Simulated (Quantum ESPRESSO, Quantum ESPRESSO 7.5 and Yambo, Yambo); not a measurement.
# GaN (honeycomb monolayer): a self-consistent loop beyond G0W0, cycle by cycle

Wanted: G0W0 and self-consistent gaps of GaN (honeycomb monolayer).

Program: Quantum ESPRESSO 7.5 and Yambo 5.3.0. Level of theory: PBE and many-body steps on it, plane waves. Results are calculated unless marked as measured.

This is a report of a sequence of runs, with most program output left out.

### Step 1. Starting point

The cell holds 2 atoms: 1 Ga and 1 N. Cell: a = 3.213 Å, b = 3.213 Å, c = 14.000 Å, α = 90.0°, β = 90.0°, γ = 120.0°. Vacuum lies along c.

The structure was relaxed with PBE. The runs that relaxed it are not among those shown.

### Step 2. Empty states on the mesh, 6×6×1 mesh, 67 bands

This step: Quantum ESPRESSO 7.5; DFT, PBE, plane waves, norm-conserving pseudopotentials.

The sums over transitions need many empty states on a uniform mesh; this step solves for them.

Contents of pw.in:

```
&control
  calculation = 'nscf'
  prefix = 'x'
  outdir = 'o'
  pseudo_dir = 'pseudo'
/
&system
  ibrav = 0
  nat = 2
  ntyp = 2
  ecutwfc = 72.0
  nbnd = 67
  force_symmorphic = .true.
/
&electrons
  conv_thr = 1e-9
  electron_maxstep = 80
  diago_full_acc = .true.
  diago_thr_init = 5e-6
/
ATOMIC_SPECIES
  Ga 69.723 Ga.upf
  N 14.007 N.upf
CELL_PARAMETERS angstrom
  3.2128946041 -0.0000000000 0.0000000000
  -1.6064473020 2.7824483469 0.0000000000
  0.0000000000 0.0000000000 14.0000000000
ATOMIC_POSITIONS crystal
  Ga 0.3333333333 0.6666666667 0.5000398335
  N 0.6666666667 0.3333333333 0.4999601665
K_POINTS automatic
  6 6 1 0 0 0
```

Run with:

```console
OMP_NUM_THREADS=1 mpirun -n 4 pw.x -nk 4 -in pw.in > pw.out
```

The job ended after 7.7 s (4 MPI ranks of Arm Neoverse V2, shared host; peak memory 0.46 GiB; 31 s of CPU time).

This step gave:

- gap: 2.174 eV
- k of the valence top: 0.3333, 0.3333, 0
- k of the conduction bottom: 0, 0, 0
- least direct gap: 2.507 eV
- k points computed: 7
- lowest point of the top converged band, above the valence top: 33.62 eV

On this mesh the gap is 2.174 eV.

The density comes from a self-consistent run that is not shown.

### Step 3. Conversion and set-up

This step: Yambo 5.3.0; conversion and set-up on PBE, plane waves, norm-conserving pseudopotentials.

The states are converted to the many-body program's format and the q mesh is built.

Run with:

```console
(cd o/x.save; p2y > p2y.log; mv SAVE ../..); yambo > setup.log
```

### Step 4. G0W0

Now the one-shot GW correction: screening in the RPA, then the self-energy of the levels asked for.

This step: G0W0 on PBE, plane waves, norm-conserving pseudopotentials.

Contents of gw1.in:

```
HF_and_locXC
gw0
dyson
ppa
em1d
rim_cut
rim_w
RandQpts= 3000000
RandGvec= 100 RL
CUTGeo= "slab z"
RandGvecW= 9 RL
EXXRLvcs= 72 Ry
VXCRLvcs= 288 Ry
Chimod= "HARTREE"
% BndsRnXp
 1 | 67 |
%
NGsBlkXp= 9.5 Ry
% LongDrXp
 1 | 1 | 0 |
%
% GbndRnge
 1 | 67 |
%
DysSolver= "n"
ExtendOut
PPAPntXp= 27.21138 eV
% QPkrange
 1 | 7 | 6 | 13 |
%
```

Run with:

```console
OMP_NUM_THREADS=1 mpirun -n 4 yambo -F gw1.in -J gw1 -C gw1 > gw1.log
```

This step gave:

```
G0W0 gap on the mesh                         : 3.933 eV
starting gap on the mesh                     : 2.174 eV
k of the valence top                         : 0.3333, 0.3333, 0
k of the conduction bottom                   : 0, 0, 0
least direct G0W0 gap on the computed points : 3.973 eV
Z at the valence top                         : 0.7725
Z at the conduction bottom                   : 0.8289
```

The gap on the mesh goes from 2.17 eV to 3.93 eV, a correction of +1.76 eV.

### Step 5. evGW0, cycle 1

This step: evGW0 on PBE, plane waves, norm-conserving pseudopotentials.

gw2.in, as its differences from gw1.in of step 4:

```diff
@@ -30 +30,2 @@
 %
+GfnQPdb= "E < ./gw1/ndb.QP"
```

Run with:

```console
OMP_NUM_THREADS=1 mpirun -n 4 yambo -F gw2.in -J gw2,gw1_W -C gw2 > gw2.log
```

Numbers from this step:

* quasiparticle gap on the mesh: 4.169 eV
* gap of the density functional on the mesh: 2.174 eV
* k of the valence top: 0.3333, 0.3333, 0
* k of the conduction bottom: 0, 0, 0
* least direct quasiparticle gap on the computed points: 4.172 eV
* Z at the valence top: 0.7777
* Z at the conduction bottom: 0.8504

Against G0W0 in Yambo (6×6×1 mesh, 67 bands, screening to 129.3 eV, Godby-Needs plasmon pole), the gap moves by +0.235 eV.

The program's own table gives 4.372 eV, which is too large where the input levels are shifted: this version takes Σc at the unshifted level E₀, yet steps from the shifted one. The value above is the Newton step from E₀, E₀ + Z(Σc + Σx − Vxc), rebuilt from the printed columns.

### Step 6. evGW0, cycle 2

The corrected levels of the last cycle go back in.

gw3.in, as its differences from gw2.in of step 5:

```diff
@@ -30,2 +30,2 @@
 %
-GfnQPdb= "E < ./gw1/ndb.QP"
+GfnQPdb= "E < ./gw2_fix/ndb.QP"
```

Run with:

```console
OMP_NUM_THREADS=1 mpirun -n 4 yambo -F gw3.in -J gw3,gw1_W -C gw3 > gw3.log
```

Numbers from this step:

- quasiparticle gap on the mesh: 4.193 eV
- gap of the density functional on the mesh: 2.174 eV
- k of the valence top: 0, 0, 0
- k of the conduction bottom: 0, 0, 0
- least direct quasiparticle gap on the computed points: 4.193 eV

Against the cycle before, the gap moves by +0.024 eV.

The program's own table gives 4.416 eV, which is too large where the input levels are shifted: this version takes Σc at the unshifted level E₀, yet steps from the shifted one. The value above is the Newton step from E₀, E₀ + Z(Σc + Σx − Vxc), rebuilt from the printed columns.

### Step 7. evGW0, cycle 3

gw4.in, as its differences from gw3.in of step 6:

```diff
@@ -30,2 +30,2 @@
 %
-GfnQPdb= "E < ./gw2_fix/ndb.QP"
+GfnQPdb= "E < ./gw3_fix/ndb.QP"
```

Run with:

```console
OMP_NUM_THREADS=1 mpirun -n 4 yambo -F gw4.in -J gw4,gw1_W -C gw4 > gw4.log
```

Numbers from this step:

```yaml
quasiparticle_gap_on_the_mesh: 4.195 eV
gap_of_the_density_functional_on_the_mesh: 2.174 eV
k_of_the_valence_top: 0, 0, 0
k_of_the_conduction_bottom: 0, 0, 0
least_direct_quasiparticle_gap_on_the_computed_points: 4.195 eV
```

Against the cycle before, the gap moves by +0.002 eV.

The program's own table gives 4.420 eV, which is too large where the input levels are shifted: this version takes Σc at the unshifted level E₀, yet steps from the shifted one. The value above is the Newton step from E₀, E₀ + Z(Σc + Σx − Vxc), rebuilt from the printed columns.

### Step 8. evGW, cycle 1

This step: evGW on PBE, plane waves, norm-conserving pseudopotentials.

gw5.in, as its differences from gw4.in of step 7:

```diff
@@ -30,2 +30,3 @@
 %
-GfnQPdb= "E < ./gw3_fix/ndb.QP"
+GfnQPdb= "E < ./gw1/ndb.QP"
+XfnQPdb= "E < ./gw1/ndb.QP"
```

Run with:

```console
OMP_NUM_THREADS=1 mpirun -n 4 yambo -F gw5.in -J gw5 -C gw5 > gw5.log
```

Numbers from this step:

```yaml
quasiparticle_gap_on_the_mesh: 4.465 eV
gap_of_the_density_functional_on_the_mesh: 2.174 eV
k_of_the_valence_top: 0, 0, 0
k_of_the_conduction_bottom: 0, 0, 0
least_direct_quasiparticle_gap_on_the_computed_points: 4.465 eV
```

Against G0W0 in Yambo (6×6×1 mesh, 67 bands, screening to 129.3 eV, Godby-Needs plasmon pole), the gap moves by +0.531 eV.

The program's own table gives 4.641 eV, which is too large where the input levels are shifted: this version takes Σc at the unshifted level E₀, yet steps from the shifted one. The value above is the Newton step from E₀, E₀ + Z(Σc + Σx − Vxc), rebuilt from the printed columns.

### Step 9. evGW, cycle 2

gw6.in, as its differences from gw5.in of step 8:

```diff
@@ -30,3 +30,3 @@
 %
-GfnQPdb= "E < ./gw1/ndb.QP"
-XfnQPdb= "E < ./gw1/ndb.QP"
+GfnQPdb= "E < ./gw5_fix/ndb.QP"
+XfnQPdb= "E < ./gw5_fix/ndb.QP"
```

Run with:

```console
OMP_NUM_THREADS=1 mpirun -n 4 yambo -F gw6.in -J gw6 -C gw6 > gw6.log
```

This step gave:

* quasiparticle gap on the mesh: 4.596 eV
* gap of the density functional on the mesh: 2.174 eV
* k of the valence top: 0, 0, 0
* k of the conduction bottom: 0, 0, 0
* least direct quasiparticle gap on the computed points: 4.596 eV

Against the cycle before, the gap moves by +0.131 eV.

The program's own table gives 4.817 eV, which is too large where the input levels are shifted: this version takes Σc at the unshifted level E₀, yet steps from the shifted one. The value above is the Newton step from E₀, E₀ + Z(Σc + Σx − Vxc), rebuilt from the printed columns.

### Step 10. evGW, cycle 3

gw7.in, as its differences from gw6.in of step 9:

```diff
@@ -30,3 +30,3 @@
 %
-GfnQPdb= "E < ./gw5_fix/ndb.QP"
-XfnQPdb= "E < ./gw5_fix/ndb.QP"
+GfnQPdb= "E < ./gw6_fix/ndb.QP"
+XfnQPdb= "E < ./gw6_fix/ndb.QP"
```

Run with:

```console
OMP_NUM_THREADS=1 mpirun -n 4 yambo -F gw7.in -J gw7 -C gw7 > gw7.log
```

Numbers from this step:

- quasiparticle gap on the mesh: 4.630 eV
- gap of the density functional on the mesh: 2.174 eV
- k of the valence top: 0, 0, 0
- k of the conduction bottom: 0, 0, 0
- least direct quasiparticle gap on the computed points: 4.630 eV

Against the cycle before, the gap moves by +0.034 eV.

The program's own table gives 4.863 eV, which is too large where the input levels are shifted: this version takes Σc at the unshifted level E₀, yet steps from the shifted one. The value above is the Newton step from E₀, E₀ + Z(Σc + Σx − Vxc), rebuilt from the printed columns.

### Step 11. evGW, cycle 4

gw8.in, as its differences from gw7.in of step 10:

```diff
@@ -30,3 +30,3 @@
 %
-GfnQPdb= "E < ./gw6_fix/ndb.QP"
-XfnQPdb= "E < ./gw6_fix/ndb.QP"
+GfnQPdb= "E < ./gw7_fix/ndb.QP"
+XfnQPdb= "E < ./gw7_fix/ndb.QP"
```

Run with:

```console
OMP_NUM_THREADS=1 mpirun -n 4 yambo -F gw8.in -J gw8 -C gw8 > gw8.log
```

Numbers from this step:

- quasiparticle gap on the mesh: 4.639 eV
- gap of the density functional on the mesh: 2.174 eV
- k of the valence top: 0, 0, 0
- k of the conduction bottom: 0, 0, 0
- least direct quasiparticle gap on the computed points: 4.639 eV

Against the cycle before, the gap moves by +0.009 eV.

The program's own table gives 4.875 eV, which is too large where the input levels are shifted: this version takes Σc at the unshifted level E₀, yet steps from the shifted one. The value above is the Newton step from E₀, E₀ + Z(Σc + Σx − Vxc), rebuilt from the printed columns.

### Step 12. Side by side

```tsv
run	mesh	bands	screening cutoff (eV)	DFT gap (eV)	gap on the mesh (eV)	direct (eV)
G0W0	6×6×1	67	129.3	2.174	3.933	3.973
evGW0, cycle 1	6×6×1	67	129.3	2.174	4.169	4.172
evGW0, cycle 2	6×6×1	67	129.3	2.174	4.193	4.193
evGW0, cycle 3	6×6×1	67	129.3	2.174	4.195	4.195
evGW, cycle 1	6×6×1	67	129.3	2.174	4.465	4.465
evGW, cycle 2	6×6×1	67	129.3	2.174	4.596	4.596
evGW, cycle 3	6×6×1	67	129.3	2.174	4.630	4.630
evGW, cycle 4	6×6×1	67	129.3	2.174	4.639	4.639
```

### Step 13. Results

```
G0W0           : 3.933 eV
evGW0, cycle 1 : 4.169 eV
evGW0, cycle 2 : 4.193 eV
evGW0, cycle 3 : 4.195 eV
evGW, cycle 1  : 4.465 eV
evGW, cycle 2  : 4.596 eV
evGW, cycle 3  : 4.630 eV
evGW, cycle 4  : 4.639 eV
known limits   : not at the basis limit; exchange with frozen shells missing; no spin-orbit coupling
```

In words: evGW0 ends at 4.19 eV, +0.26 eV from G0W0, after 3 cycles; the last moved the gap by 0.002 eV. evGW ends at 4.64 eV, +0.71 eV from G0W0, after 4 cycles; the last moved the gap by 0.009 eV. Bands and cutoff are finite, so the gap is not at the basis limit. The miss can reach some tenths of an eV and take either sign; the mesh is an error of its own. The norm-conserving file of at least one element keeps a d shell over frozen s and p shells of the same row. Exchange with those shells is missing from the self-energy, an error of 0.3 to 0.9 eV in cases checked, whose sign depends on which edge lies on those atoms. The many-body steps are scalar-relativistic: spin-orbit coupling is not in them.

[Paths, hosts, dates, memory and timing lines, banners, echoed tables and standing remarks are left out of the program output.]

[Logs are printed without paths, hosts, clocks, repeated set-up lines and the standing remarks that a program may print on its own settings, such as how far it seeks lower states.]

[Runs of the session that timed out or met a known fault of the program may be left out.]

[Hosts, paths, dates, database ids (printed as entryN), source tags and the programs' standing remarks are cut or masked in the printed files.]
